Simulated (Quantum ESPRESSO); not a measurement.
# 1T-ZrSSe, 1 layer, stepped through biaxial strain, part 4 of 7

What law, if any, do the results for 1T-ZrSSe, 1 layer follow against biaxial strain?

Quantum ESPRESSO 7.5; plane-wave DFT, PBE, GBRV ultrasoft pseudopotentials.

So far. Step 2 (Variable-cell relaxation of the reference):  The last row is no step: it is a fresh SCF in the final cell with a new plane-wave basis, +0 meV from the row before. Step 3 (Relaxation with pw.x, -4 %): The relaxation lowers the energy by 18 meV an atom.

## 6. Bands along a path, -4 %

Bands along a path place the edges.

The input, m0.bands.in:

```
&control
  prefix = 'm0.bands'
  outdir = './out'
  pseudo_dir = './pseudo'
  calculation = 'bands'
  tefield = .true.
  dipfield = .true.
/
&system
  ibrav = 0
  nat = 3
  ntyp = 3
  ecutwfc = 40
  ecutrho = 200
  occupations = 'smearing'
  smearing = 'fd'
  degauss = 0.002
  edir = 3
  emaxpos = 0.97
  eopreg = 0.04
  eamp = 0.0
  nbnd = 18
/
&electrons
  conv_thr = 1e-07
  mixing_beta = 0.4
  electron_maxstep = 120
  mixing_mode = 'plain'
/
ATOMIC_SPECIES
  Se  78.9710  se_pbe_v1.uspp.F.UPF
  Zr  91.2240  zr_pbe_v1.uspp.F.UPF
  S   32.0600  s_pbe_v1.4.uspp.F.UPF
CELL_PARAMETERS angstrom
  3.59046325632000 0.00000000000000 0.00000000000000
  -1.79523162816000 3.10943239200000 0.00000000000000
  0.00000000000000 0.00000000000000 18.30225778000000
ATOMIC_POSITIONS crystal
  Se  0.666666666700 0.333333333300 0.413654899600
  Zr  0.000000000000 0.000000000000 0.506625287800
  S   0.333333333300 0.666666666700 0.586470445900
K_POINTS crystal_b
4
  0.0000000000 0.0000000000 0.0000000000 12
  0.5000000000 0.0000000000 0.0000000000 12
  0.3333333333 0.3333333333 0.0000000000 12
  0.0000000000 0.0000000000 0.0000000000 1
```

Launch:

```bash
> cp -r out/m0.scf.save out/m0.bands.save
> cp out/m0.scf.xml out/m0.bands.xml
> OMP_NUM_THREADS=1 mpirun -n 4 pw.x -nk 4 -in m0.bands.in > m0.bands.out
```

The log of the run:

```text
[banner, memory and clock lines left out]
Program PWSCF v.7.5 starts

          URL

     Presently no symmetry can be used with electric field

     Atomic positions and unit cell read from directory:
     ./out/m0.bands.save/

     G-vector sticks info

     bravais-lattice index     =            0
     lattice parameter (alat)  =       6.7850  a.u.
     unit-cell volume          =    1378.9003 (a.u.)^3
     number of atoms/cell      =            3
     number of atomic types    =            3
     number of electrons       =        24.00
     number of Kohn-Sham states=           18
     kinetic-energy cutoff     =      40.0000  Ry
     charge density cutoff     =     200.0000  Ry
     Exchange-correlation=  SLA  PW   PBX  PBC
                           (   1   4   3   4   0   0   0)

     celldm(1)=   6.784992  celldm(2)=   0.000000  celldm(3)=   0.000000
     celldm(4)=   0.000000  celldm(5)=   0.000000  celldm(6)=   0.000000

     crystal axes: (cart. coord. in units of alat)
               a(1) = (   1.000000   0.000000   0.000000 )
               a(2) = (  -0.500000   0.866025   0.000000 )
               a(3) = (   0.000000   0.000000   5.097464 )

     reciprocal axes: (cart. coord. in units 2 pi/alat)
               b(1) = (  1.000000  0.577350 -0.000000 )
               b(2) = (  0.000000  1.154701  0.000000 )
               b(3) = (  0.000000 -0.000000  0.196176 )

     PseudoPot. # 1 for Se read from file:
     ./pseudo/se_pbe_v1.uspp.F.UPF
     Pseudo is Ultrasoft + core correction, Zval =  6.0
     Generated by new atomic code, or converted to UPF format
     Using radial grid of  877 points,  6 beta functions with:
                l(1) =   0
                l(2) =   0
                l(3) =   1
                l(4) =   1
                l(5) =   2
                l(6) =   2
     Q(r) pseudized with  8 coefficients,  rinner =    1.300   1.300   1.300
                                                       1.300   1.300

     PseudoPot. # 2 for Zr read from file:
     ./pseudo/zr_pbe_v1.uspp.F.UPF
     Pseudo is Ultrasoft + core correction, Zval = 12.0
     Generated by new atomic code, or converted to UPF format
     Using radial grid of  887 points,  6 beta functions with:
                l(1) =   0
                l(2) =   0
                l(3) =   1
                l(4) =   1
                l(5) =   2
                l(6) =   2
     Q(r) pseudized with  6 coefficients,  rinner =    1.200   1.200   1.200
                                                       1.200   1.200

     PseudoPot. # 3 for S  read from file:
     ./pseudo/s_pbe_v1.4.uspp.F.UPF
     Pseudo is Ultrasoft + core correction, Zval =  6.0
     Generated by new atomic code, or converted to UPF format
     Using radial grid of  907 points,  6 beta functions with:
                l(1) =   0
                l(2) =   0
                l(3) =   1
                l(4) =   1
                l(5) =   2
                l(6) =   2
     Q(r) pseudized with  8 coefficients,  rinner =    1.300   1.300   1.300
                                                       1.300   1.300

     atomic species   valence    mass     pseudopotential
     Se                6.00    78.97100     Se( 1.00)
     Zr               12.00    91.22400     Zr( 1.00)
     S                 6.00    32.06000     S ( 1.00)

     No symmetry found

   Cartesian axes

     site n.     atom                  positions (alat units)
         1        Se     tau(   1) = (   0.5000000   0.2886751   2.1085910  )
         2        Zr     tau(   2) = (   0.0000000   0.0000000   2.5825042  )
         3        S      tau(   3) = (  -0.0000000   0.5773503   2.9895121  )

     number of k points=    37  Fermi-Dirac smearing, width (Ry)=  0.0020
                       cart. coord. in units 2pi/alat
        k(    1) = (   0.0000000   0.0000000   0.0000000), wk =   0.0540541
        k(    2) = (   0.0416667   0.0240563   0.0000000), wk =   0.0540541
        k(    3) = (   0.0833333   0.0481125   0.0000000), wk =   0.0540541
        k(    4) = (   0.1250000   0.0721688   0.0000000), wk =   0.0540541
        k(    5) = (   0.1666667   0.0962250   0.0000000), wk =   0.0540541
        k(    6) = (   0.2083333   0.1202813   0.0000000), wk =   0.0540541
        k(    7) = (   0.2500000   0.1443376   0.0000000), wk =   0.0540541
        k(    8) = (   0.2916667   0.1683938   0.0000000), wk =   0.0540541
        k(    9) = (   0.3333333   0.1924501   0.0000000), wk =   0.0540541
        k(   10) = (   0.3750000   0.2165064   0.0000000), wk =   0.0540541
        k(   11) = (   0.4166667   0.2405626   0.0000000), wk =   0.0540541
        k(   12) = (   0.4583333   0.2646189   0.0000000), wk =   0.0540541
        k(   13) = (   0.5000000   0.2886751   0.0000000), wk =   0.0540541
        k(   14) = (   0.4861111   0.3127314   0.0000000), wk =   0.0540541
        k(   15) = (   0.4722222   0.3367877   0.0000000), wk =   0.0540541
        k(   16) = (   0.4583333   0.3608439   0.0000000), wk =   0.0540541
        k(   17) = (   0.4444444   0.3849002   0.0000000), wk =   0.0540541
        k(   18) = (   0.4305556   0.4089564   0.0000000), wk =   0.0540541
        k(   19) = (   0.4166667   0.4330127   0.0000000), wk =   0.0540541
        k(   20) = (   0.4027778   0.4570690   0.0000000), wk =   0.0540541
        k(   21) = (   0.3888889   0.4811252   0.0000000), wk =   0.0540541
        k(   22) = (   0.3750000   0.5051815   0.0000000), wk =   0.0540541
        k(   23) = (   0.3611111   0.5292377   0.0000000), wk =   0.0540541
        k(   24) = (   0.3472222   0.5532940   0.0000000), wk =   0.0540541
        k(   25) = (   0.3333333   0.5773503   0.0000000), wk =   0.0540541
        k(   26) = (   0.3055556   0.5292377   0.0000000), wk =   0.0540541
        k(   27) = (   0.2777778   0.4811252   0.0000000), wk =   0.0540541
        k(   28) = (   0.2500000   0.4330127   0.0000000), wk =   0.0540541
        k(   29) = (   0.2222222   0.3849002   0.0000000), wk =   0.0540541
        k(   30) = (   0.1944444   0.3367877   0.0000000), wk =   0.0540541
        k(   31) = (   0.1666667   0.2886751   0.0000000), wk =   0.0540541
        k(   32) = (   0.1388889   0.2405626   0.0000000), wk =   0.0540541
        k(   33) = (   0.1111111   0.1924501   0.0000000), wk =   0.0540541
        k(   34) = (   0.0833333   0.1443376   0.0000000), wk =   0.0540541
        k(   35) = (   0.0555556   0.0962250   0.0000000), wk =   0.0540541
        k(   36) = (   0.0277778   0.0481125   0.0000000), wk =   0.0540541
        k(   37) = (   0.0000000   0.0000000   0.0000000), wk =   0.0540541

     Dense  grid:    65927 G-vectors     FFT dimensions: (  32,  32, 160)

[...]
3.6012   3.9698

          k = 0.1250 0.0722 0.0000 (  5862 PWs)   bands (ev):

   -50.2126 -28.2920 -28.1828 -28.1458 -13.9779 -13.1500  -5.2402  -4.2057
    -3.6715  -2.2811  -1.9327  -1.3620   0.2463   0.8293   1.0393   3.0172
     3.5770   4.1792

          k = 0.1667 0.0962 0.0000 (  5864 PWs)   bands (ev):

   -50.2100 -28.2845 -28.2157 -28.1529 -13.8585 -13.1410  -5.0846  -4.4029
    -3.6362  -2.6712  -2.0088  -1.5601   0.1248   1.0778   1.2109   2.8870
     3.5731   4.4193

          k = 0.2083 0.1203 0.0000 (  5870 PWs)   bands (ev):

   -50.2070 -28.2769 -28.2526 -28.1613 -13.7180 -13.1276  -4.9286  -4.5454
    -3.6099  -3.2019  -2.0146  -1.7215  -0.0289   1.3020   1.3730   2.9069
     3.6020   4.6854

          k = 0.2500 0.1443 0.0000 (  5904 PWs)   bands (ev):

   -50.2038 -28.2970 -28.2636 -28.1702 -13.5686 -13.1058  -4.8931  -4.5337
    -3.6864  -3.6016  -2.0996  -1.8364  -0.1921   1.4965   1.5360   3.0777
     3.6649   4.9782

          k = 0.2917 0.1684 0.0000 (  5902 PWs)   bands (ev):

   -50.2005 -28.3364 -28.2548 -28.1791 -13.4302 -13.0656  -5.0036  -4.4434
    -4.0055  -3.6144  -2.2587  -1.9050  -0.3415   1.6661   1.7136   3.3654
     3.7515   5.2794

          k = 0.3333 0.1925 0.0000 (  5906 PWs)   bands (ev):

   -50.1974 -28.3735 -28.2459 -28.1873 -13.3292 -12.9920  -5.1941  -4.5211
    -3.9870  -3.6441  -2.4527  -1.9362  -0.4647   1.8182   1.9122   3.7265
     3.8453   5.4050

          k = 0.3750 0.2165 0.0000 (  5914 PWs)   bands (ev):

   -50.1948 -28.4051 -28.2382 -28.1944 -13.2747 -12.8891  -5.4397  -4.5747
    -3.8792  -3.6814  -2.6217  -1.9434  -0.5609   1.9551   2.1285   3.9308
     4.1116   5.1822

          k = 0.4167 0.2406 0.0000 (  5912 PWs)   bands (ev):

   -50.1928 -28.4293 -28.2322 -28.1998 -13.2498 -12.7877  -5.6659  -4.5428
    -3.8572  -3.7160  -2.7087  -1.9396  -0.6321   2.0700   2.3467   3.9972
     4.4167   4.9336

          k = 0.4583 0.2646 0.0000 (  5908 PWs)   bands (ev):

   -50.1916 -28.4444 -28.2285 -28.2032 -13.2391 -12.7160  -5.8182  -4.4691
    -3.9221  -3.7400  -2.7182  -1.9340  -0.6775   2.1488   2.5280   4.0385
     4.4084   4.9292

          k = 0.5000 0.2887 0.0000 (  5906 PWs)   bands (ev):

   -50.1911 -28.4495 -28.2272 -28.2044 -13.2361 -12.6903  -5.8715  -4.4245
    -3.9709  -3.7485  -2.7109  -1.9316  -0.6935   2.1771   2.6035   4.0524
     4.3349   4.9558

          k = 0.4861 0.3127 0.0000 (  5910 PWs)   bands (ev):

   -50.1911 -28.4487 -28.2271 -28.2059 -13.2323 -12.6914  -5.8621  -4.4316
    -3.9663  -3.7487  -2.7093  -1.9931  -0.6428   2.1678   2.5907   4.0053
     4.3718   4.9779

          k = 0.4722 0.3368 0.0000 (  5910 PWs)   bands (ev):

   -50.1909 -28.4464 -28.2267 -28.2106 -13.2213 -12.6949  -5.8343  -4.4523
    -3.9532  -3.7480  -2.7066  -2.1526  -0.5145   2.1424   2.5527   3.9011
     4.4462   5.0436

          k = 0.4583 0.3608 0.0000 (  5918 PWs)   bands (ev):

   -50.1907 -28.4425 -28.2261 -28.2181 -13.2035 -12.7005  -5.7884  -4.4850
    -3.9332  -3.7436  -2.7091  -2.3656  -0.3470   2.1071   2.4908   3.7783
     4.5181   5.1544

          k = 0.4444 0.3849 0.0000 (  5908 PWs)   bands (ev):

   -50.1904 -28.4371 -28.2283 -28.2251 -13.1795 -12.7081  -5.7251  -4.5267
    -3.9101  -3.7317  -2.7369  -2.5875  -0.1639   2.0678   2.4071   3.6570
     4.5657   5.3131

          k = 0.4306 0.4090 0.0000 (  5914 PWs)   bands (ev):

   -50.1901 -28.4303 -28.2407 -28.2243 -13.1505 -12.7175  -5.6457  -4.5736
    -3.8904  -3.7086  -2.8940  -2.6994   0.0243   2.0273   2.3050   3.5519
     4.5796   5.5164

          k = 0.4167 0.4330 0.0000 (  5902 PWs)   bands (ev):

   -50.1897 -28.4222 -28.2550 -28.2232 -13.1179 -12.7282  -5.5515  -4.6216
    -3.8850  -3.6721  -3.1195  -2.7469   0.2146   1.9843   2.1884   3.4760
     4.5597   5.7547

          k = 0.4028 0.4571 0.0000 (  5901 PWs)   bands (ev):

   -50.1893 -28.4128 -28.2707 -28.2221 -13.0836 -12.7398  -5.4446  -4.6664
    -3.9129  -3.6242  -3.3146  -2.8035   0.4065   1.9337   2.0623   3.4397
     4.5082   6.0160

          k = 0.3889 0.4811 0.0000 (  5905 PWs)   bands (ev):

   -50.1889 -28.4024 -28.2873 -28.2210 -13.0498 -12.7513  -5.3278  -4.7042
    -4.0013  -3.5745  -3.4322  -2.8746   0.6007   1.8677   1.9346   3.4491
     4.4278   6.2817

          k = 0.3750 0.5052 0.0000 (  5901 PWs)   bands (ev):

   -50.1885 -28.3911 -28.3041 -28.2201 -13.0192 -12.7615  -5.2057  -4.7307
    -4.1507  -3.5496  -3.4417  -2.9582   0.7977   1.7684   1.8269   3.5043
     4.3215   6.4572

          k = 0.3611 0.5292 0.0000 (  5901 PWs)   bands (ev):

   -50.1882 -28.3790 -28.3206 -28.2193 -12.9949 -12.7691  -5.0880  -4.7386
    -4.3238  -3.5426  -3.3849  -3.0495   0.9954   1.6430   1.7399   3.5993
     4.1945   6.5054

          k = 0.3472 0.5533 0.0000 (  5911 PWs)   bands (ev):

   -50.1880 -28.3667 -28.3358 -28.2188 -12.9798 -12.7730  -4.9970  -4.7132
    -4.4860  -3.5334  -3.3126  -3.1416   1.1835   1.5241   1.6586   3.7218
     4.0557   6.5198

          k = 0.3333 0.5774 0.0000 (  5907 PWs)   bands (ev):

   -50.1880 -28.3581 -28.3454 -28.2186 -12.9749 -12.7738  -4.9638  -4.6629
    -4.5857  -3.5284  -3.2520  -3.2102   1.2890   1.4651   1.6075   3.8185
     3.9544   6.5228

          k = 0.3056 0.5292 0.0000 (  5893 PWs)   bands (ev):

   -50.1883 -28.3759 -28.3229 -28.2195 -12.9899 -12.7783  -5.0547  -4.7278
    -4.3670  -3.5556  -3.3583  -3.0607   1.1189   1.3741   1.8833   3.5723
     4.2103   6.5151

          k = 0.2778 0.4811 0.0000 (  5893 PWs)   bands (ev):

   -50.1893 -28.3886 -28.2948 -28.2223 -13.0231 -12.8099  -5.1558  -4.7084
    -4.1334  -3.5723  -3.4420  -2.8736   0.9200   1.2449   2.2137   3.3246
     4.4543   6.4867

          k = 0.2500 0.4330 0.0000 (  5889 PWs)   bands (ev):

   -50.1911 -28.3892 -28.2676 -28.2269 -13.0650 -12.8817  -5.1527  -4.6780
    -3.9914  -3.5995  -3.4027  -2.6646   0.7399   1.1360   2.4015   3.1677
     4.5194   6.4049

          k = 0.2222 0.3849 0.0000 (  5877 PWs)   bands (ev):

   -50.1937 -28.3771 -28.2453 -28.2303 -13.1240 -12.9809  -5.0484  -4.6416
    -3.9527  -3.6810  -3.1804  -2.4412   0.5855   1.0342   2.4327   3.0600
     4.3608   6.0840

          k = 0.1944 0.3368 0.0000 (  5873 PWs)   bands (ev):

   -50.1969 -28.3530 -28.2467 -28.2142 -13.2390 -13.0569  -4.9094  -4.5422
    -4.0966  -3.5749  -2.9348  -2.2215   0.4747   0.9337   2.3331   2.9928
     4.0367   5.6908

          k = 0.1667 0.2887 0.0000 (  5873 PWs)   bands (ev):

   -50.2006 -28.3191 -28.2565 -28.1938 -13.4085 -13.0955  -4.7977  -4.5118
    -4.1058  -3.3996  -2.6783  -2.0335   0.4225   0.8466   2.1007   3.0306
     3.6480   5.2901

          k = 0.1389 0.2406 0.0000 (  5887 PWs)   bands (ev):

   -50.2045 -28.2800 -28.2663 -28.1760 -13.5939 -13.1187  -4.7246  -4.6756
    -3.8491  -3.1750  -2.3929  -1.9064   0.4218   0.7854   1.8040   3.1455
     3.2917   4.9203

          k = 0.1111 0.1925 0.0000 (  5875 PWs)   bands (ev):

   -50.2082 -28.2792 -28.2357 -28.1613 -13.7715 -13.1349  -4.9608  -4.5105
    -3.6942  -2.7949  -2.1148  -1.8207   0.4427   0.7346   1.5017   3.0524
     3.2975   4.5911

          k = 0.0833 0.1443 0.0000 (  5865 PWs)   bands (ev):

   -50.2115 -28.2886 -28.1963 -28.1500 -13.9254 -13.1465  -5.1684  -4.2985
    -3.6725  -2.3353  -2.0014  -1.5860   0.4566   0.6449   1.2142   3.0226
     3.4394   4.2983

          k = 0.0556 0.0962 0.0000 (  5863 PWs)   bands (ev):

   -50.2141 -28.2962 -28.1641 -28.1420 -14.0438 -13.1545  -5.3281  -4.0580
    -3.6986  -2.3026  -1.6060  -1.2603   0.4417   0.5001   0.9461   3.1982
     3.5519   4.0377

          k = 0.0278 0.0481 0.0000 (  5863 PWs)   bands (ev):

   -50.2158 -28.3011 -28.1430 -28.1372 -14.1182 -13.1593  -5.4283  -3.8379
    -3.7271  -2.4664  -1.1145  -0.9905   0.3424   0.3665   0.7457   3.4760
     3.6188   3.8366

          k = 0.0000 0.0000 0.0000 (  5877 PWs)   bands (ev):

   -50.2163 -28.3027 -28.1356 -28.1356 -14.1436 -13.1609  -5.4624  -3.7385
    -3.7385  -2.5523  -0.8791  -0.8791   0.2738   0.2738   0.6847   3.6376
     3.6376   3.7600

     XML data file, pseudopotentials, collected wavefunctions

                                        0.00s GPU  (     579 calls)
[key lines of the parts left out:]
Dipole field         -0.0000 Ry au,
```

The job ended after 26 s (4 MPI ranks of Arm Neoverse V1, shared host; peak memory 0.31 GiB; 1.7 min of CPU time).

This step gave:

* valence top, on the run's zero: -0.8791 eV

Band numbers count within the set of bands kept for display. The electronic bands at the labelled points (eV, zero at the highest filled level of the SCF mesh; v1 is the highest filled band, c1 the lowest empty one):

```csv
point,v4,v3,v2,v1,c1,c2,c3,c4
Γ,-2.86,-1.67,0.00,0.00,1.15,1.15,1.56,4.52
halfway,-2.81,-2.72,-1.22,-0.96,0.69,2.38,2.42,3.96
M,-3.09,-2.87,-1.83,-1.05,0.19,3.06,3.48,4.93
halfway,-3.01,-2.79,-2.24,-1.87,1.09,2.86,3.07,4.36
K,-3.71,-2.65,-2.37,-2.33,2.17,2.34,2.49,4.70
halfway,-3.23,-2.52,-1.80,-1.15,1.30,1.73,2.98,3.91
Γ,-2.86,-1.67,0.00,0.00,1.15,1.15,1.56,4.52
```

Along this path the valence top lies at Γ and the conduction bottom at M.

[end of part 4 of 7]

[Logs are printed without paths, hosts, clocks, repeated set-up lines and the standing remarks that a program may print on its own settings, such as how far it seeks lower states.]

[Hosts, paths, dates, database ids (printed as entryN), source tags and the programs' standing remarks are cut or masked in the printed files.]

[Maps of the electrostatic potential energy from the unnamed code leave out the sawtooth potential of an applied field or a dipole correction, so their vacuum need not be flat; planar profiles and work functions include it.]
